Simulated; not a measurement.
# How settings change the result for liquid K2CO3 at 1190 K (108 atoms), part 3 of 3

One fixed geometry of liquid K2CO3 at 1190 K (108 atoms) is solved on a ladder of settings. A setting counts as converged where the r.m.s. difference of forces stays under 1 % of the r.m.s. force.

Kohn-Sham DFT, PBE, PAW (set soft_2), plane waves.

The cell: 18 C, 54 O and 36 K. The network of bonds at the start is that of the classical potential that made the cell. Only the Γ point is sampled, in a cell whose shortest periodic width is 13 Å.

So far. Step 5 (R2SCAN+rVV10 (500 eV)): Forces differ from the reference by 217 meV/Å r.m.s., 8.8 % of their size; the pressure by -2.4 GPa and the gap by +0.37 eV. It took 4 min and 11 cycles; the reference's time can't be set against it, since the two runs asked for unlike analyses. Step 6 (Functional r2SCAN (500 eV)): Forces differ from the reference by 233 meV/Å r.m.s., 9.5 % of their size; the pressure by -1.9 GPa and the gap by +0.52 eV.

## 7. Changed: basis.xc_grid = 3 and scf.convergence.dr2_threshold = 1e-08

Changed here: basis.xc_grid = 3 and scf.convergence.dr2_threshold = 1e-08.

This step: Kohn-Sham DFT, PBE, PAW (set soft_2), plane waves.

File input.yaml:

```yaml
crystal:
  lattice:
    - [12.95478, 0.0, 0.0]
    - [0.0, 12.95478, 0.0]
    - [0.0, 0.0, 12.95478]
  atoms:
    [... the 108 atom lines of step 2 ...]
kpoints:
  mp_grid: { grid: [1, 1, 1] }
hamiltonian:
  xc: pbe
scf:
  occupations: { method: fixed }
  convergence: { dr2_threshold: 1.0e-08 }
output:
  forces: true
  stress: true
  populations: true
  dos:
    method: { smearing: { sigma: 0.08 } }
    de: 0.1
    projected: { site_lists: { C: [C], K: [K], O: [O] } }
  eigenvalues: true
basis:
  xc_grid: 3
```

Launch:

```console
$ dft run input.yaml --threads 4 --pin off --max-ram 8192MiB --backend cpu --events-out ev --progress --plain --runs-dir out
```

Numbers of over 12 decimals in the logs are rounded to 6 here.

The program printed:

```text
[...]
Crystal: 108 atoms, lattice volume = 2174.153 Å³
Basis set: ecut = 420 eV, 42499 PW (Γ), exchange–correlation on 270×270×270 points (27 copies of the dense FFT grid, shifted against one another)
Bands: 468, of which v1, the nominal top of the filled ones, is band 360 counted from 1 (359 counted from 0)
Symmetry: 1 space group operations
[...]
k-points: 1
[...]
SCF iter   1: F=—  HF=-90546.751641 eV  |F-HF|=—  |Δ(HF+E_count)|=         —  Δρ=2.62e-3  dr2=2.33e-1  ethr=1.77e-3  ⟨swp⟩=5.0  Hψ=1663  notcnv=0  defer=106
[...]
SCF iter  11: F=—  HF=-90546.755666 eV  |F-HF|=—  |Δ(HF+E_count)|=   2.91e-8  Δρ=6.35e-7  dr2=1.11e-8  ethr=1.56e-11  ⟨swp⟩=2.0  Hψ=686  notcnv=0  defer=102
SCF iter  12: F=-90546.755666 eV  HF=-90546.755666 eV  |F-HF|=7.42e-10  |Δ(HF+E_count)|=   9.39e-9  Δρ=4.89e-7  dr2=4.80e-9  ethr=1.39e-12  ⟨swp⟩=19.0  Hψ=3046  notcnv=0
SCF 1 converged in 12 iterations: F = -90546.755666 eV  dr2 = 4.80e-9
[...]
SCF converged after 12 iterations
Free energy (F): -90546.755666 eV
[...]
Internal energy: -90546.755666 eV  (E = F + TS)
E sigma→0 (E₀):  -90546.755666 eV
Fermi energy:    3.646098 eV
[...]
Σ components = -90546.755666   (vs F -90546.755666, Δ=0.00e0)
--- Forces (eV/Å), atoms counted from 1 ---
  atom   1  C     -4.38046662    -2.81604807    -2.72459808
  atom   2  O      1.23734504     1.85158156    -4.69066758
  atom   3  O      9.04567207    -1.92851966     3.50212624
  atom   4  O     -5.66560906     2.06353214     3.72178026
[...]
atom 108  K      0.27847101     0.24718609     0.40527238
  max |Σ_I F_I| component: 2.33e-5 eV/Å
--- Stress (GPa, compression-positive) ---
        4.361875      -0.190443       0.226806
       -0.190443       3.283084      -0.235613
        0.226808      -0.235615       3.994570
  P = ⅓ Tr σ = 3.8798 GPa (38.798 kbar)
--- Band table (eV) ---
[...]
--- Löwdin populations: 108 sites ---
  site symbol       q [e]
     0      C      3.3040
     1      O      6.7131
     2      O      6.5992
[...]
107      K      8.1423
  spilling = 0.008518 (of n_electrons = 720.000000)
```

Wall time 47 s (4 threads of Arm Neoverse V2, shared host); peak memory 3.3 GiB.

Forces differ from the reference by 0.008 meV/Å r.m.s., 3.0e-4 % of their size, well within a tolerance of 1 %.

## 8. The ladder side by side

Each row is set against the plane-wave reference (Kohn-Sham DFT, PBE, PAW (set soft_2), plane waves; r.m.s. force component 2.46 eV/Å). Energies are set beside the reference only for runs with its functional, potentials and electron count. Times are for 4 threads of Arm Neoverse V2, shared host. The reference's time includes ELF and grids, which some other runs skip.

| run | Δ force, r.m.s. (meV/Å) | share of r.m.s. force (%) | Δ energy (meV/atom) | Δ pressure (GPa) | Δ gap (eV) | cycles | time | host memory (GiB) |
| --- | --- | --- | --- | --- | --- | --- | --- | --- |
| reference | - | - | - | - | - | 11 | 50 s | 2.9 |
| charge -1 (smearing 0.025 eV, spin polarised) | 74.2 | 3.02 | - | - | - | 19 | 2.2 min | 5.0 |
| functional r2SCAN (500 eV) | 233 | 9.48 | - | -1.91 | 0.524 | 11 | 1.8 min | 5.8 |
| r2SCAN+rVV10 (500 eV) | 217 | 8.83 | - | -2.39 | 0.374 | 11 | 4 min | 7.4 |
| functional r2SCAN (500 eV) | 233 | 9.48 | - | -1.91 | 0.524 | 11 | 98 s | 5.8 |
| basis.xc_grid = 3 and scf.convergence.dr2_threshold = 1e-08 | 0.008 | 3.0e-4 | -0.0058 | 0 | -1.0e-4 | 12 | 47 s | 3.3 |

## 9. What the reference run shows

With the settings judged, the reference run is read for its physics.

Neighbours are counted within 3.58 Å (O-K), 1.73 Å (O-C).

Length of the force by element and coordination:

| element | coordination | atoms | mean length of the force (eV/Å) | spread | least | most |
| --- | --- | --- | --- | --- | --- | --- |
| C | all | 18 | 4.84 | 1.90 | 0.715 | 8.27 |
| K | all | 36 | 0.626 | 0.294 | 0.235 | 1.31 |
| K | 5 | 6 | 0.574 | 0.257 | 0.241 | 1.06 |
| K | 6 | 18 | 0.651 | 0.335 | 0.235 | 1.20 |
| K | 7 | 7 | 0.554 | 0.113 | 0.413 | 0.725 |
| K | 8 | 3 | 0.742 | 0.410 | 0.364 | 1.31 |
| K | 10 | 2 | 0.640 | 0.0216 | 0.618 | 0.661 |
| O | all | 54 | 4.19 | 3.05 | 0.330 | 12.6 |
| O | 3 | 1 | 9.42 | 0 | 9.42 | 9.42 |
| O | 4 | 7 | 2.78 | 1.61 | 0.864 | 6.25 |
| O | 5 | 26 | 4.48 | 3.11 | 0.891 | 12.6 |
| O | 6 | 16 | 4.18 | 3.17 | 0.855 | 11.7 |
| O | 7 | 4 | 3.51 | 2.64 | 0.330 | 7.53 |

Löwdin charges by element and coordination (they lack the spilled electrons, 0.057 e an atom on average):

| element | coordination | atoms | mean charge (e) | spread | least | most |
| --- | --- | --- | --- | --- | --- | --- |
| C | all | 18 | 0.646 | 0.0281 | 0.588 | 0.696 |
| K | all | 36 | 0.846 | 0.0142 | 0.820 | 0.874 |
| K | 5 | 6 | 0.848 | 0.0112 | 0.830 | 0.866 |
| K | 6 | 18 | 0.842 | 0.015 | 0.820 | 0.863 |
| K | 7 | 7 | 0.847 | 0.0121 | 0.832 | 0.866 |
| K | 8 | 3 | 0.849 | 0.0091 | 0.836 | 0.858 |
| K | 10 | 2 | 0.863 | 0.0117 | 0.851 | 0.874 |
| O | all | 54 | -0.665 | 0.0434 | -0.757 | -0.573 |
| O | 3 | 1 | -0.594 | 0 | -0.594 | -0.594 |
| O | 4 | 7 | -0.684 | 0.0495 | -0.734 | -0.573 |
| O | 5 | 26 | -0.662 | 0.0381 | -0.713 | -0.586 |
| O | 6 | 16 | -0.668 | 0.0464 | -0.757 | -0.595 |
| O | 7 | 4 | -0.666 | 0.0331 | -0.702 | -0.616 |

States in the cell by windows of 1 eV, zero at the Fermi level; the larger projections on atomic orbitals stand beside the total:

| from (eV) | to (eV) | total | O p | K s | C p | K p |
| --- | --- | --- | --- | --- | --- | --- |
| -18 | -16 | 0.0 | 0.0 | 0.0 | 0.0 | 0.0 |
| -16 | -15 | 11.1 | 0.0 | 0.0 | 0.0 | 11.0 |
| -15 | -14 | 97.5 | 0.6 | 0.3 | 0.2 | 96.4 |
| -14 | -13 | 89.1 | 0.7 | 0.2 | 0.1 | 87.9 |
| -13 | -12 | 18.2 | 0.3 | 0.0 | 0.0 | 17.8 |
| -12 | -9 | 0.0 | 0.0 | 0.0 | 0.0 | 0.0 |
| -9 | -8 | 20.6 | 11.2 | 0.6 | 0.2 | 0.3 |
| -8 | -7 | 31.8 | 18.4 | 0.6 | 5.2 | 0.4 |
| -7 | -6 | 86.8 | 55.5 | 0.9 | 17.8 | 0.6 |
| -6 | -5 | 4.8 | 3.0 | 0.0 | 1.2 | 0.0 |
| -5 | -4 | 0.0 | 0.0 | 0.0 | 0.0 | 0.0 |
| -4 | -3 | 21.1 | 20.1 | 0.5 | 0.0 | 0.1 |
| -3 | -2 | 103.2 | 99.0 | 1.6 | 0.2 | 0.4 |
| -2 | -1 | 23.6 | 22.8 | 0.2 | 0.1 | 0.1 |
| -1 | 0 | 30.6 | 29.9 | 0.1 | 0.0 | 0.0 |
| 0 | 1 | 1.5 | 1.4 | 0.0 | 0.0 | 0.0 |
| 1 | 2 | 3.1 | 0.2 | 2.2 | 0.1 | 0.0 |
| 2 | 3 | 14.9 | 1.7 | 9.0 | 1.2 | 0.1 |
| 3 | 4 | 31.6 | 4.3 | 13.6 | 4.0 | 0.2 |
| 4 | 5 | 49.9 | 4.9 | 12.7 | 4.8 | 0.1 |

With fixed occupations the program's Fermi level is the highest filled level; weight inside the gap is the broadening of levels at its edges.

Between -26 and -18 eV lie 108 more states.

The stored curve holds about 648 of the 720 electrons; the rest, give or take the few that broadening carries across the Fermi level, lie in deeper levels below its range.

The levels nearest the highest filled one (over half full), pooled over k-points and spins:

| level less the highest filled one (eV) | occupation |
| --- | --- |
| -0.483 | 2 |
| -0.454 | 2 |
| -0.432 | 2 |
| -0.343 | 2 |
| -0.300 | 2 |
| 0 | 2 |
| 1.32 | 0 |
| 1.95 | 0 |
| 2.33 | 0 |
| 2.38 | 0 |
| 2.49 | 0 |
| 2.64 | 0 |

Electrostatic potential energy in the ab plane at fractional z = 0.264, with atoms of C and O and K within 0.2 Å of it. With pseudopotentials it is smooth inside the atoms' cores, unlike the true potential.

Values in eV, 13 rows by 16 columns, each cell a mean:
```
-12 -38 -16   5   7   8   7   6   6   3 -16 -24   0   6   7   5
  1 -12  -1   6   8   8   7   6   5   4   3   4   7   6   0  -4
  8   6   6   6   5   5   6   5   4   4   6   8  -6 -20 -33 -10
  9   8   7   1 -21  -9   5   6   5   4   6   8  -5  -7  -7   7
  8   9   8   3  -9  -2   5   7   5   6   7   7   7   6   7   8
  7   8   6  -2   5   4   2   4   6   7   7   6   4   4   6   7
  8   7  -1 -30   0  -2 -15  -2   4   4   3   5   6   6   6   8
  7   6   5   6   6   3  -1   3   2 -21 -27   0   6   6   5   7
  6  -3 -25 -11   5   7   7   6   3 -17 -22   1   7 -16 -13   7
  7  -3 -28 -13   5   7 -10 -22   2   4   3   5   7  -8  -4   8
  8   7   4   4   6   6  -6 -31 -22   6   5   4   6   7   8   8
  8   7   6   6   6   6   7  -2  -7   6   4   3   3   3   5   7
  2  -4   1   5   6   6   7   7   7   4 -11 -18   0   4   6   6
```
Columns run along a (13.0 Å; values clipped at the 3rd and 97th percentile), rows up along b (13.0 Å). Atoms in or near the plane, at fractional coordinates: C at (0.44, 0.23), O at (0.50, 0.16), C at (0.88, 0.78), O at (0.86, 0.31), O at (0.21, 0.51), K at (0.09, 0.95), K at (0.16, 0.30), K at (0.62, 0.38).

ELF in the ab plane at fractional z = 0.264, with atoms of C and O and K within 0.2 Å of it. It is the smooth field of the valence electrons, not physical close to the nuclei.

Ten even steps from '0' (0.00) to '9' (0.88), each cell a mean:
```
5998997100000000000000599999710000000
3898996100111000000000268987300012320
1389973001111000000000012221000136886
6112310000000000000000000013443368889
7400000000000000000000000257888647888
2100000036775200000011100269988724543
0000000289999610000000000159996345310
0012310169999510024442100025641013310
0024530014775100036887520000000000100
0023311221000000014677630000001100000
0000026898510132100222100000000000000
0000169779712798620000000000000135641
1000268999713899840002454200002689985
1000024677401576410048999840001356653
0001232100000000000179879960012222110
0016999962000001221049999840158877521
0038988994000001343003677400389758741
0016999983001234444200000000379999620
1001577640002365147754100000135664100
4200001000001245786798400000000000003
4310000000000013787797300000000000003
1100000000000002588874000110001110000
0011110000000000234310036875100000000
1578873000000000000000389999500000000
```
Columns run along a (13.0 Å), rows up along b (13.0 Å). Atoms in or near the plane, at fractional coordinates: C at (0.44, 0.23), O at (0.50, 0.16), C at (0.88, 0.78), O at (0.86, 0.31), O at (0.21, 0.51), K at (0.09, 0.95), K at (0.16, 0.30), K at (0.62, 0.38).

Mean Löwdin charges: C +0.65, K +0.85, O -0.67 e (they miss 0.85 % of the electrons, so they add up to more than the cell's charge). The largest share in the top eV of filled states is O p (99 % of the projected weight), and in the lowest eV of empty states K s (76 % of the projected weight).

## 10. Structure statistics

Bonds and neighbours are counted at the geometry of the runs.

Density 1.9 g/cm³, 20.13 Å³ an atom.

Pair distribution functions g(r), in bins of 0.2 Å:

| r (Å) | total | O-O | O-K | O-C | K-K | K-C | C-C |
| --- | --- | --- | --- | --- | --- | --- | --- |
| 1.10 | 0.86 | 0.00 | 0.00 | 5.15 | 0.00 | 0.00 | 0.00 |
| 1.30 | 4.04 | 0.00 | 0.00 | 24.20 | 0.00 | 0.00 | 0.00 |
| 1.50 | 0.07 | 0.00 | 0.00 | 0.44 | 0.00 | 0.00 | 0.00 |
| 1.70 | 0.00 | 0.00 | 0.00 | 0.00 | 0.00 | 0.00 | 0.00 |
| 1.90 | 0.00 | 0.00 | 0.00 | 0.00 | 0.00 | 0.00 | 0.00 |
| 2.10 | 0.99 | 3.96 | 0.00 | 0.00 | 0.00 | 0.00 | 0.00 |
| 2.30 | 0.71 | 2.63 | 0.16 | 0.00 | 0.00 | 0.00 | 0.00 |
| 2.50 | 0.38 | 0.10 | 1.05 | 0.00 | 0.00 | 0.00 | 0.00 |
| 2.70 | 1.04 | 0.00 | 3.01 | 0.00 | 0.00 | 0.35 | 0.00 |
| 2.90 | 1.15 | 0.14 | 2.80 | 0.00 | 0.32 | 1.27 | 0.00 |
| 3.10 | 1.10 | 0.07 | 2.09 | 0.09 | 0.84 | 2.52 | 0.00 |
| 3.30 | 1.11 | 0.33 | 1.55 | 0.08 | 0.60 | 3.85 | 0.00 |
| 3.50 | 0.91 | 0.63 | 1.09 | 0.29 | 1.08 | 1.98 | 0.00 |
| 3.70 | 0.93 | 1.00 | 0.55 | 0.19 | 1.73 | 2.33 | 0.39 |
| 3.90 | 0.88 | 0.66 | 0.85 | 0.58 | 1.48 | 1.50 | 0.00 |
| 4.10 | 0.94 | 0.86 | 0.75 | 1.00 | 1.35 | 1.35 | 0.33 |
| 4.30 | 0.95 | 0.90 | 0.98 | 0.73 | 1.15 | 1.15 | 0.56 |
| 4.50 | 1.02 | 1.06 | 1.07 | 1.10 | 1.31 | 0.33 | 1.03 |
| 4.70 | 1.05 | 1.11 | 0.89 | 1.65 | 0.96 | 0.36 | 1.94 |
| 4.90 | 1.08 | 1.33 | 0.91 | 1.67 | 0.83 | 0.23 | 1.56 |
| 5.10 | 1.07 | 1.47 | 0.79 | 1.34 | 1.08 | 0.46 | 1.64 |
| 5.30 | 1.01 | 1.40 | 0.70 | 1.27 | 1.33 | 0.38 | 0.94 |
| 5.50 | 0.93 | 1.25 | 0.63 | 1.35 | 0.66 | 0.58 | 1.42 |
| 5.70 | 0.97 | 0.99 | 0.90 | 1.17 | 1.04 | 0.41 | 2.47 |
| 5.90 | 1.12 | 1.06 | 0.95 | 1.43 | 1.15 | 1.16 | 1.53 |
| 6.10 | 1.08 | 1.27 | 0.91 | 1.25 | 0.86 | 1.04 | 1.56 |
| 6.30 | 0.99 | 0.96 | 1.07 | 1.01 | 0.77 | 1.04 | 0.95 |

Bonds by pair of elements; cutoffs follow the first minimum of g(r), held within bounds set by covalent radii, and pairs that aren't listed don't count as bonded:

| pair A-B | cutoff (Å) | bonds | mean length (Å) | spread (Å) | shortest (Å) | B about A | A about B |
| --- | --- | --- | --- | --- | --- | --- | --- |
| O-K | 3.58 | 231 | 3.01 | 0.292 | 2.38 | 4.28 | 6.42 |
| O-C | 1.73 | 54 | 1.27 | 0.057 | 1.17 | 1 | 3 |

How many atoms have how many bonded neighbours:

| element | mean | 3 | 4 | 5 | 6 | 7 | 8 | 10 |
| --- | --- | --- | --- | --- | --- | --- | --- | --- |
| C | 3 | 18 | 0 | 0 | 0 | 0 | 0 | 0 |
| K | 6.42 | 0 | 0 | 6 | 18 | 7 | 3 | 2 |
| O | 5.28 | 1 | 7 | 26 | 16 | 4 | 0 | 0 |

First main peaks of g(r), for some of the pairs, lie near 2.2 Å (O-O), 2.8 Å (O-K), 1.3 Å (O-C), 3.3 Å (K-C) and 4.7 Å (C-C). With the cutoffs above, all C atoms have 3, 50 % of K atoms have 6 and 48 % of O atoms have 5 bonded neighbours.

Local excerpt of 11 atoms (numbers count through the whole input) about K89, which has 10 bonded neighbours where the commonest count for K is 6; x, y, z are measured from there.

| atom | x | y | z | distance (Å) | bonds | Löwdin charge (e) | Fx | Fy | Fz (eV/Å) |
| --- | --- | --- | --- | --- | --- | --- | --- | --- | --- |
| K89 | 0.00 | 0.00 | 0.00 | 0.00 | 10 | 0.85 | 0.44 | -0.47 | 0.13 |
| O72 | -2.41 | 0.31 | -0.57 | 2.49 | 6 | -0.68 | 1.11 | -1.01 | -0.24 |
| C5 | 1.32 | 1.17 | -2.18 | 2.81 | 3 | 0.63 | -1.71 | -0.17 | -2.84 |
| O6 | 0.08 | 1.45 | -2.50 | 2.89 | 6 | -0.71 | 0.43 | -0.67 | -0.31 |
| O22 | 0.03 | -2.97 | 0.30 | 2.98 | 7 | -0.70 | -2.98 | 1.08 | 2.17 |
| K84 | -0.66 | 0.57 | 2.88 | 3.01 | 5 | 0.85 | 0.19 | 0.24 | 0.62 |
| O23 | 0.62 | -2.41 | -1.74 | 3.04 | 5 | -0.69 | -0.62 | 0.30 | -2.04 |
| O18 | -0.36 | 2.74 | 1.28 | 3.05 | 6 | -0.65 | -1.35 | 2.04 | 1.20 |
| C69 | -2.97 | 0.61 | 0.56 | 3.08 | 3 | 0.62 | -3.60 | 2.06 | -0.82 |
| O67 | 1.93 | -0.87 | 2.24 | 3.09 | 7 | -0.66 | -5.95 | -3.34 | 3.20 |
| O8 | 1.94 | 2.02 | -1.52 | 3.19 | 7 | -0.62 | 1.91 | 0.75 | 1.08 |

The column of bonds counts only the pairs O-K within 3.58 Å, O-C within 1.73 Å; other neighbours, such as metal atoms beside each other in a compound, aren't counted, and periodic images can show an atom twice.

## 11. Outcome

```
free energy per atom                             : -838.3959 eV/atom
pressure                                         : 3.88 GPa
r.m.s. force component                           : 2.456 eV/Å
gap (highest filled to lowest empty level) : 1.318 eV
wall time of the 6 DFT runs                      : 11 min
```

In words: No finished run tests a higher cutoff or a denser k-mesh on its own, so convergence there is open. Of the numerical variants, basis.xc_grid = 3 and scf.convergence.dr2_threshold = 1e-08 (3.0e-4 %) stays within 1 % of the reference. Among the changes of functional, dispersion, potentials or spin set against this reference, functional r2SCAN (500 eV) moves the forces most, by 233 meV/Å r.m.s. (9.5 %).

In the run with charge -1 (smearing 0.025 eV, spin polarised): the moment of 0.75 μB falls short of a whole electron because smearing spreads the odd electron over both spins. In the reference run: filled and empty levels are parted by 1.32 eV (at Γ alone); a semilocal functional tends to put such gaps too low. In a disordered cell it changes from sample to sample and from frame to frame. With the cutoffs above, all C atoms have 3, 50 % of K atoms have 6 and 48 % of O atoms have 5 bonded neighbours.

What to keep in mind: In the spin-polarised runs the search for a state of lower energy was switched off. The force components of 2.5 eV/Å r.m.s. hold both thermal displacement and the mismatch between the potential that made the cell and DFT. The pressure of 3.9 GPa is that of one thermal frame, in which the classical model's bond lengths enter as well as the volume, without the kinetic term. Charged cells carry a uniform neutralising background, with no correction for images.

[Logs are printed without paths, hosts, clocks, repeated set-up lines and the standing remarks that a program may print on its own settings, such as how far it seeks lower states.]

[Hosts, paths, dates, database ids (printed as entryN), source tags and the programs' standing remarks are cut or masked in the printed files.]
